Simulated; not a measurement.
# 2H-MoOS monolayer in a perpendicular field

What dipole does a perpendicular field induce in the 2H-MoOS monolayer, and does the gap follow? A positive field points along +c.

Program: an electronic-structure code. Level of theory: plane-wave DFT, PBE-D3(BJ), built-in PAW (set soft_1); PAW set soft_1. Results are calculated unless marked as measured.

This is a report of a sequence of runs, with most program output left out.

## (1) The structure

The cell holds 3 atoms: 1 S, 1 Mo and 1 O. Its edges and angles: a = 3.004 Å, b = 3.004 Å, c = 36.762 Å, α = 90.0°, β = 90.0°, γ = 120.0°. Vacuum lies along c.

## (2) Relaxation

The starting cell is a guess, so the in-plane lattice and the atoms are relaxed first, with the slab cut off from its images along the normal.

input.yaml reads:

```yaml
crystal:
  lattice:
    - [3.003852, 0.0, 0.0]
    - [-1.501926, 2.6014121412, 0.0]
    - [0.0, 0.0, 36.7618158932]
  atoms:
    - { symbol: S, position: [0.3333333333, 0.6666666667, 0.4610762441] }
    - { symbol: Mo, position: [0.0, 0.0, 0.5083815921] }
    - { symbol: O, position: [0.3333333333, 0.6666666667, 0.5389237559] }
  periodic: [true, true, false]
kpoints:
  mp_grid: { grid: [12, 12, 1] }
hamiltonian:
  xc: pbe
  dispersion: d3bj
  pseudopotentials: { kind: paw, paw: { folder: soft_1 } }
scf:
  occupations: { method: fermi_dirac, width: 0.05 }
  convergence: { dr2_threshold: 1.0e-09 }
relax:
  f_tol: 0.004
  max_steps: 90
  cell: {}
output:
  write_potential: true
  write_density: true
  volumetric_format: npy
```

On the command line:

```bash
> dft run input.yaml --threads 2 --pin off --max-ram 3072MiB --backend cpu --events-out ev --progress --plain --runs-dir out
```

It took 26 s on 2 threads of Intel Xeon Platinum 8488C (Sapphire Rapids), shared host; peak memory 0.58 GiB.

Relaxation path:

```csv
step,energy less that of the first step (eV),largest force component (eV/Å),volume (Å³)
1,0.0000,2.0870,287.27
2,-0.1092,0.7625,283.95
3,-0.1227,0.1451,282.16
4,-0.1235,0.0514,282.80
5,-0.1235,0.0026,282.93
6*,-0.1229,0.0024,282.93
```

Relaxation steps marked * repeat the geometry before them on a plane-wave basis chosen anew for their cell, so energy and pressure can jump there.

The run keeps the 6 symmetry operations that it works with, so distortions that break them were not tested.

```csv
cell as run,before,after,change
a (Å),3.004,2.981,-0.8 %
b (Å),3.004,2.981,-0.8 %
```

The atoms that moved most (Å, along periodic axes as changes of fractional coordinates times the final cell, across vacuum about the mean position):

```csv
atom,dx,dy,dz,length
S1,0.000,0.000,0.062,0.062
Mo2,0.000,0.000,-0.046,0.046
O3,0.000,0.000,-0.016,0.016
```

The relaxed structure:

```
S Mo O
1.0
     2.98107    0.00000    0.00000
    -1.49054    2.58168    0.00000
     0.00000    0.00000   36.76182
S Mo O
1 1 1
Direct
  0.33333 0.66667 0.46276
  0.00000 0.00000 0.50713
  0.33333 0.66667 0.53849
```

The lattice constant a goes from 3.004 to 2.981 Å.

## (3) Single point, field 0

A sawtooth potential applies the field, turning back in the middle of the vacuum. With the dipole correction the typed value is the field outside the slab. The induced dipole is small, so the SCF threshold is tight.

The cell differs from the one that the last finished run ended in (c 36.762 → 20.784 Å).

input.yaml reads:

```yaml
crystal:
  lattice:
    - [2.9810725534, 0.0, 0.0]
    - [-1.4905362767, 2.5816845618, 0.0]
    - [0.0, 0.0, 20.7840486311]
  atoms:
    - { symbol: S, position: [0.3333333333, 0.6666666667, 0.433024391] }
    - { symbol: Mo, position: [0.0, 0.0, 0.5115007078] }
    - { symbol: O, position: [0.3333333333, 0.6666666667, 0.566975609] }
kpoints:
  mp_grid: { grid: [18, 18, 1] }
  band_path:
    path: [[0, 0, 0], [0.5, 0, 0], [0.33333333, 0.33333333, 0], [0, 0, 0]]
    npoints: 16
hamiltonian:
  xc: pbe
  dispersion: d3bj
  pseudopotentials: { kind: paw, paw: { folder: soft_1 } }
scf:
  occupations: { method: fermi_dirac, width: 0.02585 }
  convergence: { dr2_threshold: 1.0e-10 }
efield:
  axis: 3
  dipole_correction: true
  ramp_position: 0.97
  ramp_width: 0.06
  amplitude: 0
output:
  dos: { projected: true, e_range: [-6, 5] }
  write_potential: true
  write_density: true
  volumetric_format: npy
  elf: true
```

Elapsed: 8.6 s, on 2 threads; peak memory 0.49 GiB.

This step gave:

```yaml
gap_on_the_k_mesh: 1.198 eV
dipole_along_the_normal: -0.07675 e·Å
gap_along_the_path: 1.198 eV
smallest_direct_gap_along_the_path: 2.114 eV
step_between_the_vacuum_levels: 1.805 eV
ionisation_energy_upper_face: 6.736 eV
electron_affinity_upper_face: 5.539 eV
ionisation_energy_lower_face: 4.932 eV
gap_the_smaller_of_path_and_mesh: 1.198 eV
```

Running mean over a fixed 2.7 Å (it still follows the layers) of the planar mean; the ramp of the sawtooth is left out. Table of electron's electrostatic potential energy less the Fermi level by z:

z (Å), electron's electrostatic potential energy less the Fermi level (eV) and a bar from the least value:
```
     2.89        4.3 ###########################
     3.32        4.3 ###########################
     3.75        4.3 ###########################
     4.04        4.3 ###########################
     4.47        4.3 ###########################
     4.91        4.3 ###########################
     5.34        4.3 ###########################
     5.77        4.3 ###########################
     6.06        4.3 ###########################
     6.50        4.2 ###########################
     6.93        3.6 ##########################
     7.36        1.9 ########################
     7.79       -0.6 ####################
     8.23       -2.9 #################
     8.52       -4.1 ###############
     8.95       -7.0 ##########
     9.38      -10.8 #####
     9.81      -13.5 #
    10.25      -13.9 
    10.54      -13.4 #
    10.97      -12.2 ###
    11.40      -10.1 ######
    11.84       -6.5 ###########
    12.27       -2.1 ##################
    12.56        0.3 #####################
    12.99        3.1 #########################
    13.42        5.1 ############################
    13.86        6.0 ##############################
    14.29        6.1 ##############################
    14.72        6.1 ##############################
    15.01        6.1 ##############################
    15.44        6.1 ##############################
    15.88        6.1 ##############################
    16.31        6.1 ##############################
    16.74        6.1 ##############################
    17.03        6.1 ##############################
    17.46        6.1 ##############################
    17.90        6.1 ##############################
```

The density of states has structure finer than the step of the table below, so its rows give means over 0.25 eV, whole bins alone (the curve runs from -6 to 1.83 eV). Peaks (eV: height): -5.560: 8.44, -3.410: 16.4, -3.020: 6.45, -1.860: 11.4, -1.620: 6.77, 1.110: 8.23, 1.530: 9.79.

Density of states against energy, zero at the Fermi level of the run, which the smearing sets inside the gap; means over each step:

```csv
energy (eV),density of states (states/eV a cell)
-5.75,1.83
-5.50,4.90
-5.25,3.53
-5.00,2.78
-4.75,2.03
-4.50,1.46
-4.25,0.881
-4.00,1.13
-3.75,1.08
-3.50,4.91
-3.25,3.40
-3.00,3.93
-2.75,1.28
-2.50,0
-2.25,0
-2.00,1.09
-1.75,4.91
-1.50,1.02
-1.25,0.422
-1.00,0.376
-0.75,0.377
-0.50,0.0269
-0.25,0
0.00,0
0.25,0
0.50,0.0133
0.75,0.554
1.00,3.46
1.25,3.25
1.50,4.80
```

Projected DOS per atom over height of the atomic layer and energy from the Fermi level. Layers: S Mo O from below.

Ten even steps from '_' (0.00 states/eV) to '@' (3.06 states/eV), each cell a mean:
```
::@@..
::**..
..==__
______
______
______
______
______
______
__==..
__++::
______
______
**--..
%%::==
::__..
..__..
..__..
....--
..::++
::==##
..::--
```
Columns: height of the atomic layer (Å) from 9 to 11.8 (not evenly spaced); rows upwards: energy from the Fermi level (eV) from -5.96 to 1.78.

The electronic bands at the labelled points (eV, zero at the Fermi level of the run, which the smearing sets inside the gap):

```csv
point,band 10,band 11,band 12,band 13,band 14,band 15,band 16,band 17
Γ,-3.86,-2.73,-2.73,-0.60,1.52,1.52,2.14,2.14
halfway,-4.88,-3.25,-3.07,-1.69,1.11,1.42,2.09,2.92
M,-5.43,-3.41,-2.66,-1.69,1.44,1.65,2.71,3.48
halfway,-4.85,-3.89,-3.45,-1.59,1.02,2.03,2.90,3.10
K,-5.33,-4.38,-3.62,-1.59,0.60,2.23,2.80,3.52
halfway,-4.70,-3.72,-3.02,-1.76,0.97,1.61,1.98,3.13
Γ,-3.86,-2.73,-2.73,-0.60,1.52,1.52,2.14,2.14
```

Electrostatic potential energy in the ca plane at fractional y = 0.667, with atoms of S and O within 0.2 Å of it. With pseudopotentials it is smooth inside the atoms' cores, unlike the true potential.

Values in eV, 5 rows by 16 columns, each cell a mean:
```
  4   4   4   4   4   4   2  -1 -17 -14   2   5   5   5   5   5
  4   4   4   4   4   4   0  -8 -11  -9   2   5   5   5   5   5
  4   4   4   4   4   4 -15 -36  -6 -17 -19   5   5   5   5   5
  4   4   4   4   4   4 -18 -37  -7 -21 -25   5   5   5   5   5
  4   4   4   4   4   4  -4 -18  -8  -8  -2   5   5   5   5   5
```
Columns run along c (16.0 Å, from fractional 0.09 to 0.86 of the cell; values clipped at the 3rd and 97th percentile), rows up along a (3.0 Å). Atoms in or near the plane, at fractional coordinates: S at (0.43, 0.33), O at (0.57, 0.33).

ELF in the ca plane at fractional y = 0.667, with atoms of S and O within 0.2 Å of it. It is the smooth field of the valence electrons, not physical close to the nuclei.

Values, 5 rows by 16 columns, each cell a mean:
```
0.00 0.00 0.00 0.00 0.00 0.02 0.14 0.28 0.27 0.23 0.07 0.01 0.00 0.00 0.00 0.00
0.00 0.00 0.00 0.00 0.01 0.14 0.55 0.64 0.28 0.27 0.40 0.08 0.00 0.00 0.00 0.00
0.00 0.00 0.00 0.00 0.05 0.55 0.88 0.49 0.40 0.57 0.77 0.34 0.01 0.00 0.00 0.00
0.00 0.00 0.00 0.00 0.06 0.61 0.87 0.29 0.41 0.57 0.74 0.40 0.02 0.00 0.00 0.00
0.00 0.00 0.00 0.00 0.01 0.28 0.75 0.76 0.32 0.38 0.62 0.17 0.00 0.00 0.00 0.00
```
Columns run along c (16.0 Å, from fractional 0.09 to 0.86 of the cell), rows up along a (3.0 Å). Atoms in or near the plane, at fractional coordinates: S at (0.43, 0.33), O at (0.57, 0.33).

Valence density in the ca plane at fractional y = 0.667, with atoms of S and O within 0.2 Å of it. It is the smooth field of the valence electrons, not physical close to the nuclei.

Ten steps, logarithmic in the rise over the least value, from '0' (0.0 e/Å³) to '9' (6.4 e/Å³), each cell a mean:
```
00000000000001233345654321000000000000000000
00000000000001233345654321000000000000000000
00000000000012345444544442100000000000000000
00000000000013566654446775200000000000000000
00000000000024654654357997310000000000000000
00000000000024654654358997410000000000000000
00000000000023566654346775200000000000000000
00000000000012345544444443100000000000000000
```
Columns run along c (16.0 Å, from fractional 0.15 to 0.92 of the cell), rows up along a (3.0 Å). Atoms in or near the plane, at fractional coordinates: S at (0.43, 0.33), O at (0.57, 0.33).

The gap is 1.20 eV, with the valence edge 6.74 eV and the conduction edge 5.54 eV under the upper vacuum level.

## (4) Single point, field 0.1 V/Å

input.yaml: that of step 3 with these lines changed.

```diff
@@ -24,7 +24,6 @@
   dipole_correction: true
-  ramp_position: 0.97
-  ramp_width: 0.06
-  amplitude: 0
+  ramp_position: 0.9278
+  ramp_width: 0.1443
+  amplitude: 0.1
 output:
-  dos: { projected: true, e_range: [-6, 5] }
   write_potential: true
@@ -32,2 +31 @@
   volumetric_format: npy
-  elf: true
```

It took 8.1 s on 2 threads; peak memory 0.45 GiB.

The dipole is -0.0585 e·Å, 0.0183 e·Å from its value without field, and the gap 1.192 eV.

## (5) Atoms held, field -0.1 V/Å

input.yaml: that of step 4 with these lines changed.

```diff
@@ -26,3 +26,3 @@
   ramp_width: 0.1443
-  amplitude: 0.1
+  amplitude: -0.1
 output:
```

Wall time 8.1 s (2 threads); peak memory 0.42 GiB.

The dipole is -0.0950 e·Å, -0.0183 e·Å from its value without field, and the gap 1.204 eV.

## (6) Response, atoms held

This step: plane-wave DFT, PBE-D3(BJ), built-in PAW (set soft_1); response to a field along the normal, atoms held; PAW set soft_1.

The dipoles give the slope, and the difference of two potentials shows where the field is screened.

Numbers from this step:

| Quantity | Value |
| --- | --- |
| equivalent conductor thickness p/(ε₀AE) | 4.297 Å |
| distance between the outer atoms | 2.784 Å |

Dipole of the cell against applied field:

```csv
applied field (V/Å),dipole of the cell (e·Å)
-0.1000,-0.0950
0.0000,-0.0768
0.1000,-0.0585
```

Local field over the applied field, running mean. From the potentials at -0.1 and 0.1 V/Å; running mean over 2.5 Å. Local field over applied field against z:

```csv
z (Å),local field over applied field
4.5,0.999
5.0,0.997
5.5,0.990
6.0,0.970
6.5,0.921
7.0,0.815
7.5,0.659
8.0,0.483
8.5,0.303
9.0,0.162
9.5,0.0825
10.0,0.0529
10.5,0.0655
11.0,0.130
11.5,0.243
12.0,0.398
12.5,0.577
13.0,0.745
13.5,0.878
14.0,0.957
14.5,0.987
15.0,0.996
15.5,0.999
16.0,1.000
16.5,1.000
```

Electrons, planar mean, per unit field. Induced electron density against z:

```csv
z (Å),induced electron density (e/Å³ per V/Å)
4.04,1.4e-6
4.33,2.8e-6
4.76,7.7e-6
5.05,1.5e-5
5.48,4.1e-5
5.77,7.9e-5
6.06,1.5e-4
6.50,3.8e-4
6.78,6.8e-4
7.07,0.00118
7.51,0.00243
7.79,0.00338
8.23,0.00331
8.52,0.00177
8.80,9.5e-4
9.24,0.00124
9.53,1.7e-4
9.81,-9.5e-4
10.25,-2.9e-4
10.54,4.0e-4
10.97,-3.0e-5
11.26,-9.6e-4
11.55,-0.00215
11.98,-0.00197
12.27,-0.00356
12.56,-0.00349
12.99,-0.00179
13.28,-9.7e-4
13.71,-3.6e-4
14.00,-1.8e-4
14.29,-8.5e-5
14.72,-2.8e-5
15.01,-1.3e-5
15.30,-6.3e-6
15.73,-2.1e-6
16.02,-9.5e-7
16.45,-3.2e-7
16.74,-1.5e-7
```

The smaller of the gaps on the path and on the k-mesh, counted as 0 under 0.03 eV. Gap against applied field:

```csv
applied field (V/Å),gap (eV)
-0.1000,1.20
0.0000,1.20
0.1000,1.19
```

By hand: between -0.1 and 0.1 V/Å the dipole changes by 0.03655 e·Å, a slope of 0.1827 e·Å²/V. A perfect conductor of thickness t has p = ε₀AEt, so t = 180.95 × 0.1827 / 7.696 = 4.30 Å (e/ε₀ = 180.95 V·Å, A in Å²).

The induced dipole is that of a conductor 4.30 Å thick.

## (7) What came out

| Quantity | Value |
| --- | --- |
| gap without field | 1.20 eV |
| ionisation energy, upper face | 6.74 eV |
| electron affinity, upper face | 5.54 eV |
| step between the vacuum levels | 1.80 eV |
| equivalent conductor thickness, atoms held | 4.30 Å |

What this shows: The induced dipole equals that of a perfect conductor 4.30 Å thick, while the outer atoms lie 2.78 Å apart; an out-of-plane ε follows only once a thickness t is chosen, by 1 − 1/ε = 4.30 Å / t. The two faces differ: the vacuum level above lies 1.80 eV higher than the one below. The gap stays within 0.01 eV of 1.20 eV over the fields run, up to 0.1 V/Å in size. Semilocal functionals give gaps that are too small, and excitons are not included. Spin-orbit coupling is left out, which matters for the bands of elements this heavy.

[Logs are printed without paths, hosts, clocks, repeated set-up lines and the standing remarks that a program may print on its own settings, such as how far it seeks lower states.]

[Hosts, paths, dates, database ids (printed as entryN), source tags and the programs' standing remarks are cut or masked in the printed files.]

[Maps of the electrostatic potential energy from the program leave out the sawtooth potential of an applied field or a dipole correction, so their vacuum need not be flat; planar profiles and work functions include it.]

[The density of states shown here was stored with 400 of the rows of the run's finer table, so its peaks can read low, often by over a quarter, or be missed, and its means over a window can be off by a tenth or more.]
